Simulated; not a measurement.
# Os chain started as a dimerised line: period, moment and channels by functional

Aim: how far do the period, the moment and the conductance of the Os chain started as a dimerised line depend on the functional, the datasets and spin-orbit coupling, and at what cost?

Method: DFT PBE, plane waves, PAW; relaxation of a chain's period, in the first sound run; inputs show where later runs differ.

Most raw output is cut from this account.

### Step 1. The structure

The cell holds 2 atoms: 2 Os. Its edges and angles: a = 7.500 Å, b = 7.500 Å, c = 5.472 Å, α = 90.0°, β = 90.0°, γ = 90.0°. Vacuum lies along a and b. The structure's axis is c.

As a file:

```cif
data_structure
_symmetry_space_group_name_H-M 'P 1'
_symmetry_Int_Tables_number 1
_cell_length_a 7.5000
_cell_length_b 7.5000
_cell_length_c 5.4720
_cell_angle_alpha 90.000
_cell_angle_beta 90.000
_cell_angle_gamma 90.000
_cell_volume 307.80
loop_
_atom_site_label
_atom_site_type_symbol
_atom_site_fract_x
_atom_site_fract_y
_atom_site_fract_z
_atom_site_occupancy
Os1 Os 0.50000 0.50000 0.00000 1
Os2 Os 0.50000 0.50000 0.45000 1
```

### Step 2. Relaxation of atoms and period, level PBE, cutoff 420 eV

Band widths follow the bond lengths, so the chain is relaxed first. The atoms and the third cell vector are free; the box across stays fixed as vacuum. Moments are seeded so that a magnetic state can form if it lies lower. A Fermi-Dirac smearing is set since the result may be a metal. The pressure printed is a third of the stress's trace over the whole box, vacuum included; only the stress along the axis is relaxed.

Input file input.yaml:

```yaml
crystal:
  lattice:
    - [7.5, 0.0, 0.0]
    - [0.0, 7.5, 0.0]
    - [0.0, 0.0, 5.472]
  atoms:
    - { symbol: Os, position: [0.5, 0.5, 0.0], spin: 1.5 }
    - { symbol: Os, position: [0.5, 0.5, 0.45], spin: 1.5 }
magnetization:
  spin_polarized: true
kpoints:
  mp_grid: { grid: [1, 1, 15] }
scf:
  occupations: { method: fermi_dirac, width: 0.05 }
hamiltonian:
  xc: pbe
relax:
  cell: { fix: [a, b, alpha, beta, gamma] }
  max_steps: 60
```

On the command line:

```sh
> dft run input.yaml --threads 4 --pin off --max-ram 8192MiB --backend cpu --events-out ev --progress --plain --runs-dir out
```

Wall time 48 s (4 threads of Arm Neoverse V2, shared host); peak memory 0.67 GiB; 3 min of CPU time.

Step by step:

```csv
step,energy less that of the first step (eV),largest force component (eV/Å),pressure (GPa),volume (Å³)
1,0.0000,2.0472,-2.39,307.80
2,-0.8385,1.3857,-1.89,292.81
3,0.5104,15.7837,5.03,277.47
4,-1.0342,0.5190,-1.44,285.34
5,-1.1843,0.3742,-0.93,277.84
6,-1.3893,1.4890,-0.52,266.78
7,-1.5700,1.6850,1.00,251.68
8,-1.1493,6.1063,2.37,253.83
9,-1.6678,0.4455,-0.79,255.56
10,-1.6920,0.0720,-0.37,253.51
11,-1.6951,0.0121,-0.09,252.35
12,-1.6951,0.0021,-0.10,252.36
13*,-1.6926,0.0021,-0.10,252.36
```

Relaxation steps marked * repeat the geometry before them on a plane-wave basis chosen anew for their cell, so energy and pressure can jump there. Relaxation steps 3, 8 were tried and not accepted.

The run keeps the 16 symmetry operations that it works with, so distortions that break them were not tested.

```csv
cell as run,before,after,change
c (Å),5.472,4.486,-18.0 %
```

The atoms that moved most (Å, along periodic axes as changes of fractional coordinates times the final cell, across vacuum about the mean position):

```csv
atom,dx,dy,dz,length
Os1,0.000,0.000,-0.112,0.112
Os2,0.000,0.000,0.112,0.112
```

Final coordinates:

```cif
data_structure
_symmetry_space_group_name_H-M 'P 1'
_symmetry_Int_Tables_number 1
_cell_length_a 7.5000
_cell_length_b 7.5000
_cell_length_c 4.4864
_cell_angle_alpha 90.000
_cell_angle_beta 90.000
_cell_angle_gamma 90.000
_cell_volume 252.36
loop_
_atom_site_label
_atom_site_type_symbol
_atom_site_fract_x
_atom_site_fract_y
_atom_site_fract_z
_atom_site_occupancy
Os1 Os 0.50000 0.50000 0.97499 1
Os2 Os 0.50000 0.50000 0.47501 1
```

Numbers from this step:

```
energy at zero smearing    : -22759.1792 eV
cell length along the wire : 4.486 Å
```

The cell's length comes to 4.486 Å with no moment. The two atoms stand evenly on a line, so the true period is half of it. That is -18 % against the start, more than a small adjustment.

The cell shrank by 18.0 % in its periodic edges. First to last step the energy falls by 1.693 eV, across changes of basis; the largest move, 0.11 Å, is that of Os1 and 1 other atom alike.

### Step 3. The wire at its relaxed period, level PBE, cutoff 420 eV

This step: DFT PBE, plane waves, PAW; channels and complex bands of a perfect chain.

At the relaxed period the Bloch states of the perfect chain are found at each energy: those that move forward count the open channels, and those that decay describe how a disturbance dies away inside the wire itself. An energy step of 0.035 eV is under the 0.039 eV that the program asks for its thermal average at 300 K.

Input file input.yaml:

```yaml
crystal:
  lattice:
    - [7.5, 0.0, 0.0]
    - [0.0, 7.5, 0.0]
    - [0.0, 0.0, 4.4864354918]
  atoms:
    - { symbol: Os, position: [0.5, 0.5, 0.974990402] }
    - { symbol: Os, position: [0.5, 0.5, 0.475009598] }
kpoints:
  mp_grid: { grid: [1, 1, 18] }
  band_path: { path: ["Γ", Z], npoints: 60 }
scf:
  occupations: { method: fermi_dirac, width: 0.05 }
hamiltonian:
  xc: pbe
output:
  transmission:
    e_range: [-2, 2]
    de: 0.035
    kmesh: [1, 1]
    reduced_basis: true
    leads: [[0, 0]]
  dos: { projected: true, e_range: [-6, 4] }
  write_potential: true
  write_density: true
  volumetric_format: npy
  elf: true
```

Wall time 17 s (4 threads); peak memory 0.56 GiB.

Numbers from this step:

* energy at zero smearing: -22759.1639 eV
* channels at the energy nearest the Fermi level, one spin: 6
* conductance of the lead as this run defines it: 6.000 G₀
* band gap: 0 eV

Open channels of the lead, one spin against energy, zero at the Fermi level:

energy (eV), open channels of the lead, one spin and a bar from the least value:
```
    -2.00       4.00 ##########
    -1.90       4.00 ##########
    -1.79       4.00 ##########
    -1.69       4.00 ##########
    -1.58       4.00 ##########
    -1.48       6.00 ##############################
    -1.37       6.00 ##############################
    -1.23       6.00 ##############################
    -1.12       6.00 ##############################
    -1.02       6.00 ##############################
    -0.92       6.00 ##############################
    -0.81       6.00 ##############################
    -0.70       6.00 ##############################
    -0.60       6.00 ##############################
    -0.49       6.00 ##############################
    -0.39       6.00 ##############################
    -0.28       6.00 ##############################
    -0.18       6.00 ##############################
    -0.07       6.00 ##############################
    -0.01       6.00 ##############################
     0.07       6.00 ##############################
     0.17       6.00 ##############################
     0.28       6.00 ##############################
     0.38       6.00 ##############################
     0.48       4.00 ##########
     0.59       4.00 ##########
     0.69       4.00 ##########
     0.80       4.00 ##########
     0.91       4.00 ##########
     1.01       4.00 ##########
     1.11       4.00 ##########
     1.22       4.00 ##########
     1.36       4.00 ##########
     1.47       4.00 ##########
     1.57       3.00 
     1.68       3.00 
     1.78       3.00 
     1.89       3.00 
     1.99       3.00
```

The slowest values at each energy, most degenerate partners merged, listed up to 1.5 1/Å. Table of Im kz of the slowest decaying states by energy, zero at the Fermi level:

```csv
energy (eV),decay 1 (Å⁻¹),decay 2 (Å⁻¹),decay 3 (Å⁻¹),decay 4 (Å⁻¹)
-2.000,0.485,0.490,1.30,1.35
-1.790,0.374,0.381,1.28,1.33
-1.615,0.241,0.250,1.26,1.32
-1.405,1.24,1.29,1.45,-
-1.195,1.21,1.27,1.43,-
-0.985,1.19,1.25,1.41,-
-0.810,1.17,1.23,1.39,-
-0.600,1.15,1.21,1.37,-
-0.390,1.12,1.19,1.35,-
-0.215,1.10,1.17,1.33,-
-0.005,1.08,1.14,1.31,1.48
0.205,1.05,1.12,1.29,1.46
0.415,1.02,1.09,1.27,1.44
0.590,0.209,0.210,1.00,1.07
0.800,0.326,0.326,0.972,1.04
1.010,0.403,0.403,0.943,1.02
1.185,0.453,0.454,0.919,0.994
1.395,0.503,0.504,0.889,0.965
1.605,0.113,0.545,0.546,0.857
1.815,0.186,0.581,0.581,0.825
```

The electronic bands at the labelled points (eV, zero at the Fermi level):

```csv
point,band 11,band 12,band 13,band 14,band 15,band 16,band 17,band 18
Γ,-4.36,-2.34,-1.50,-1.49,0.45,0.45,1.49,2.67
halfway,-3.67,-1.95,-1.25,-1.24,0.11,0.12,0.62,0.82
Z,-1.77,-1.77,-1.29,-1.29,-0.84,-0.84,-0.62,-0.62
```

ELF in the ca plane at fractional y = 0.500, with atoms of Os within 0.2 Å of it. It is the smooth field of the valence electrons, not physical close to the nuclei.

Ten even steps from '0' (0.00) to '9' (0.66), each cell a mean:
```
00000000000000
00000000000000
00000000000000
11111111111111
22222222222222
33343333334333
44555444455544
44565444456544
65565566556556
98555899855589
89657988965798
79757966975796
99656999965699
86555688655568
44565444456544
44565444456544
34444333444433
22232222223222
11111111111111
00000000000000
00000000000000
00000000000000
00000000000000
```
Columns run along c (4.5 Å), rows up along a (7.5 Å). Atoms in or near the plane, at fractional coordinates: Os at (0.97, 0.50), Os at (0.48, 0.50).

Electrostatic potential energy in the ca plane at fractional y = 0.500, with atoms of Os within 0.2 Å of it. With pseudopotentials it is smooth inside the atoms' cores, unlike the true potential.

Ten even steps from '_' (-59 eV) to '@' (4 eV), each cell a mean:
```
@@@@@@@@@@@@@@@@@@@@@@@@@@@@
@@@@@@@@@@@@@@@@@@@@@@@@@@@@
@@@@@@@@@@@@@@@@@@@@@@@@@@@@
@@@@@@@@@@@@@@@@@@@@@@@@@@@@
@@@@@@@@@@@@@@@@@@@@@@@@@@@@
@@@@@@@@@@@@@@@@@@@@@@@@@@@@
@@@@@@@@@@@@@@@@@@@@@@@@@@@@
%%%%@@@@@@%%%%%%%%@@@@@@%%%%
++**%%%%%%**++++**%%%%%%**++
..--**##**--....--**##**--..
__..==**==..____..==**==..__
____==**--________==**--____
__::++##++::____::++##++::__
--++##%%##++----++##%%##++--
##%%@@@@@@%%####%%@@@@@@%%##
@@@@@@@@@@@@@@@@@@@@@@@@@@@@
@@@@@@@@@@@@@@@@@@@@@@@@@@@@
@@@@@@@@@@@@@@@@@@@@@@@@@@@@
@@@@@@@@@@@@@@@@@@@@@@@@@@@@
@@@@@@@@@@@@@@@@@@@@@@@@@@@@
@@@@@@@@@@@@@@@@@@@@@@@@@@@@
@@@@@@@@@@@@@@@@@@@@@@@@@@@@
@@@@@@@@@@@@@@@@@@@@@@@@@@@@
```
Columns run along c (4.5 Å; values clipped at the 3rd and 97th percentile), rows up along a (7.5 Å). Atoms in or near the plane, at fractional coordinates: Os at (0.97, 0.50), Os at (0.48, 0.50).

Valence density in the ca plane at fractional y = 0.500, with atoms of Os within 0.2 Å of it. It is the smooth field of the valence electrons, not physical close to the nuclei.

Ten even steps from '0' (0.0 e/Å³) to '9' (7.8 e/Å³), each cell a mean:
```
00000000000000
00000000000000
00000000000000
00000000000000
00000000000000
00000000000000
00000000000000
00000000000000
10000111000011
63101366310136
96212699621269
97212799721279
74111477411147
31000133100013
00000000000000
00000000000000
00000000000000
00000000000000
00000000000000
00000000000000
00000000000000
00000000000000
00000000000000
```
Columns run along c (4.5 Å), rows up along a (7.5 Å). Atoms in or near the plane, at fractional coordinates: Os at (0.97, 0.50), Os at (0.48, 0.50).

By hand: the program gives 8.2646 × 10^14 S/m² over the cell's cross-section of 56.25 Å² = 5.625 × 10^-19 m², so one cell conducts 4.649 × 10^-4 S. Divided by G0 = 2e²/h = 7.748 × 10^-5 S this is 6.00 G0, a resistance of 2.15 kΩ.

At the computed energy nearest the Fermi level there are 6 channels a spin, and the thermal average gives 6.00 G₀.

### Step 4. The relaxed wire

This step: DFT PBEsol, plane waves, PAW; relaxation of a chain's period.

The relaxation is repeated under another functional. PBEsol weakens PBE's gradient terms and usually lands between LDA and PBE.

Input file input.yaml:

```yaml
crystal:
  lattice:
    - [7.5, 0.0, 0.0]
    - [0.0, 7.5, 0.0]
    - [0.0, 0.0, 5.472]
  atoms:
    - { symbol: Os, position: [0.5, 0.5, 0.0], spin: 1.5 }
    - { symbol: Os, position: [0.5, 0.5, 0.45], spin: 1.5 }
magnetization:
  spin_polarized: true
kpoints:
  mp_grid: { grid: [1, 1, 15] }
scf:
  occupations: { method: fermi_dirac, width: 0.05 }
hamiltonian:
  xc: pbesol
relax:
  cell: { fix: [a, b, alpha, beta, gamma] }
  max_steps: 60
```

Wall time 23 s (4 threads); peak memory 0.59 GiB.

The steps of the relaxation:

```csv
step,energy less that of the first step (eV),largest force component (eV/Å),pressure (GPa),volume (Å³)
1,0.0000,2.2950,-2.71,307.80
2,-1.0526,1.4238,-2.05,292.81
3,-0.1106,13.6125,4.05,277.82
4,-1.2682,0.4808,-1.62,285.50
5,-1.4556,0.0400,-1.35,277.81
6,-1.7470,1.0702,-1.07,266.40
7,-2.0701,2.4866,0.00,251.21
8,-1.5425,4.0213,4.16,236.20
9,-2.1829,0.2236,0.16,249.10
10,-2.1859,0.0078,-0.10,250.05
11*,-2.1839,0.0078,-0.10,250.05
```

Relaxation steps marked * repeat the geometry before them on a plane-wave basis chosen anew for their cell, so energy and pressure can jump there. Relaxation steps 3, 8 were tried and not accepted.

Forces are held to the 16 operations that the run works with; a distortion that breaks them can't arise in this run.

```csv
cell as run,before,after,change
c (Å),5.472,4.445,-18.8 %
```

The atoms that moved most (Å, along periodic axes as changes of fractional coordinates times the final cell, across vacuum about the mean position):

```csv
atom,dx,dy,dz,length
Os1,0.000,0.000,-0.111,0.111
Os2,0.000,0.000,0.111,0.111
```

Final coordinates:

```xyz
2
Lattice="7.5000 0.0000 0.0000 0.0000 7.5000 0.0000 0.0000 0.0000 4.4453" Properties=species:S:1:pos:R:3
Os    3.7500    3.7500   -0.1113
Os    3.7500    3.7500    2.1117
```

The cell's length comes to 4.445 Å, -0.9 % against the first run, with no moment. The two atoms stand evenly on a line, so the true period is half of it. That is -19 % against the start, more than a small adjustment.

### Step 5. The perfect wire, level PBEsol, cutoff 420 eV

This step: DFT PBEsol, plane waves, PAW; channels and complex bands of a perfect chain.

The channels are counted again under PBEsol, at the period that it gave.

Input file input.yaml:

```yaml
crystal:
  lattice:
    - [7.5, 0.0, 0.0]
    - [0.0, 7.5, 0.0]
    - [0.0, 0.0, 4.4453283378]
  atoms:
    - { symbol: Os, position: [0.5, 0.5, 0.974968086] }
    - { symbol: Os, position: [0.5, 0.5, 0.475031914] }
kpoints:
  mp_grid: { grid: [1, 1, 18] }
  band_path: { path: ["Γ", Z], npoints: 60 }
scf:
  occupations: { method: fermi_dirac, width: 0.05 }
hamiltonian:
  xc: pbesol
output:
  transmission:
    e_range: [-2, 2]
    de: 0.035
    kmesh: [1, 1]
    reduced_basis: true
    leads: [[0, 0]]
  dos: { projected: true, e_range: [-6, 4] }
```

Elapsed: 17 s, on 4 threads; peak memory 0.55 GiB; 60 s of CPU time.

At the computed energy nearest the Fermi level there are 6 channels a spin, and the thermal average gives 6.00 G₀.

### Step 6. Relaxing the period

This step: DFT LDA, plane waves, PAW; relaxation of a chain's period.

The relaxation is repeated under another functional. LDA has no gradient terms and tends to overbind, so it marks the short end of the likely bond lengths.

Input file input.yaml:

```yaml
crystal:
  lattice:
    - [7.5, 0.0, 0.0]
    - [0.0, 7.5, 0.0]
    - [0.0, 0.0, 5.472]
  atoms:
    - { symbol: Os, position: [0.5, 0.5, 0.0], spin: 1.5 }
    - { symbol: Os, position: [0.5, 0.5, 0.45], spin: 1.5 }
magnetization:
  spin_polarized: true
kpoints:
  mp_grid: { grid: [1, 1, 15] }
scf:
  occupations: { method: fermi_dirac, width: 0.05 }
hamiltonian:
  xc: lda
relax:
  cell: { fix: [a, b, alpha, beta, gamma] }
  max_steps: 60
```

Elapsed: 11 s, on 4 threads; peak memory 0.54 GiB.

The steps of the relaxation:

```csv
step,energy less that of the first step (eV),largest force component (eV/Å),pressure (GPa),volume (Å³)
1,0.0000,2.7683,-3.21,307.80
2,-1.3268,0.7697,-1.85,292.82
3,-1.5707,3.7258,0.10,277.82
4,-2.2695,0.6504,-1.74,262.77
5,-2.7337,0.0263,0.15,247.75
6,-2.7357,0.0005,-0.11,248.70
7,-2.7357,0.0000,-0.09,248.63
8*,-2.7343,0.0000,-0.09,248.63
```

Relaxation steps marked * repeat the geometry before them on a plane-wave basis chosen anew for their cell, so energy and pressure can jump there.

Forces are held to the 16 operations that the run works with; a distortion that breaks them can't arise in this run.

```csv
cell as run,before,after,change
c (Å),5.472,4.420,-19.2 %
```

The atoms that moved most (Å, along periodic axes as changes of fractional coordinates times the final cell, across vacuum about the mean position):

```csv
atom,dx,dy,dz,length
Os1,0.000,0.000,-0.111,0.111
Os2,0.000,0.000,0.111,0.111
```

Final coordinates:

```cif
data_structure
_symmetry_space_group_name_H-M 'P 1'
_symmetry_Int_Tables_number 1
_cell_length_a 7.5000
_cell_length_b 7.5000
_cell_length_c 4.4201
_cell_angle_alpha 90.000
_cell_angle_beta 90.000
_cell_angle_gamma 90.000
_cell_volume 248.63
loop_
_atom_site_label
_atom_site_type_symbol
_atom_site_fract_x
_atom_site_fract_y
_atom_site_fract_z
_atom_site_occupancy
Os1 Os 0.50000 0.50000 0.97500 1
Os2 Os 0.50000 0.50000 0.47500 1
```

The cell's length comes to 4.420 Å, -1.5 % against the first run, with no moment. The two atoms stand evenly on a line, so the true period is half of it. That is -19 % against the start, more than a small adjustment.

### Step 7. The perfect wire, level LDA, cutoff 420 eV

This step: DFT LDA, plane waves, PAW; channels and complex bands of a perfect chain.

The channels are counted again under LDA, at the period that it gave.

Input file input.yaml:

```yaml
crystal:
  lattice:
    - [7.5, 0.0, 0.0]
    - [0.0, 7.5, 0.0]
    - [0.0, 0.0, 4.4201232077]
  atoms:
    - { symbol: Os, position: [0.5, 0.5, 0.97500014] }
    - { symbol: Os, position: [0.5, 0.5, 0.47499986] }
kpoints:
  mp_grid: { grid: [1, 1, 19] }
  band_path: { path: ["Γ", Z], npoints: 60 }
scf:
  occupations: { method: fermi_dirac, width: 0.05 }
hamiltonian:
  xc: lda
output:
  transmission:
    e_range: [-2, 2]
    de: 0.035
    kmesh: [1, 1]
    reduced_basis: true
    leads: [[0, 0]]
  dos: { projected: true, e_range: [-6, 4] }
```

Run time: 13 s. Hardware: 4 threads; peak memory 0.52 GiB; 45 s of CPU time.

At the computed energy nearest the Fermi level there are 6 channels a spin, and the thermal average gives 6.00 G₀.

### Step 8. Relaxation of atoms and period, cutoff 500 eV

This step: DFT r2SCAN, plane waves, PAW; relaxation of a chain's period.

The relaxation is repeated under another functional. r2SCAN also reads the kinetic-energy density; it often gives larger moments and wider gaps than PBE, at a higher cost. Against the first PBE run of this kind, the cutoff is 500 eV against 420.

Input file input.yaml:

```yaml
crystal:
  lattice:
    - [7.5, 0.0, 0.0]
    - [0.0, 7.5, 0.0]
    - [0.0, 0.0, 5.472]
  atoms:
    - { symbol: Os, position: [0.5, 0.5, 0.0], spin: 1.5 }
    - { symbol: Os, position: [0.5, 0.5, 0.45], spin: 1.5 }
magnetization:
  spin_polarized: true
kpoints:
  mp_grid: { grid: [1, 1, 15] }
scf:
  occupations: { method: fermi_dirac, width: 0.05 }
hamiltonian:
  xc: r2scan
relax:
  cell: { fix: [a, b, alpha, beta, gamma] }
  max_steps: 60
```

Elapsed: 57 s, on 4 threads; peak memory 1.2 GiB.

Step by step:

```csv
step,energy less that of the first step (eV),largest force component (eV/Å),pressure (GPa),volume (Å³)
1,0.0000,1.4496,-1.65,307.80
2,-0.5893,0.0257,-1.31,292.58
3,-0.8710,0.4860,-0.82,277.32
4,-1.1258,1.2225,-0.88,262.24
5,-1.1485,0.8511,1.85,247.11
6,-1.2824,0.0026,-0.06,253.99
7,-1.2824,0.0007,-0.09,254.13
8*,-1.2802,0.0008,-0.10,254.13
```

Relaxation steps marked * repeat the geometry before them on a plane-wave basis chosen anew for their cell, so energy and pressure can jump there.

The run keeps the 16 symmetry operations that it works with, so distortions that break them were not tested.

```csv
cell as run,before,after,change
c (Å),5.472,4.518,-17.4 %
```

The atoms that moved most (Å, along periodic axes as changes of fractional coordinates times the final cell, across vacuum about the mean position):

```csv
atom,dx,dy,dz,length
Os1,0.000,0.000,-0.113,0.113
Os2,0.000,0.000,0.113,0.113
```

Final coordinates:

```xyz
2
Lattice="7.5000 0.0000 0.0000 0.0000 7.5000 0.0000 0.0000 0.0000 4.5178" Properties=species:S:1:pos:R:3
Os    3.7500    3.7500   -0.1130
Os    3.7500    3.7500    2.1460
```

The cell's length comes to 4.518 Å, +0.7 % against the first run, with an absolute moment of 3.02 μB a cell. The two atoms stand evenly on a line, so the true period is half of it. That is -17 % against the start, more than a small adjustment.

The cell shrank by 17.4 % in its periodic edges. From the first step to the last the energy fell by 1.280 eV, across changes of basis, and the largest move was 0.11 Å (Os1 and 1 other atom alike).

[end of part 1 of 2]

[Logs are printed without paths, hosts, clocks, repeated set-up lines and the standing remarks that a program may print on its own settings, such as how far it seeks lower states.]

[Hosts, paths, dates, database ids (printed as entryN), source tags and the programs' standing remarks are cut or masked in the printed files.]
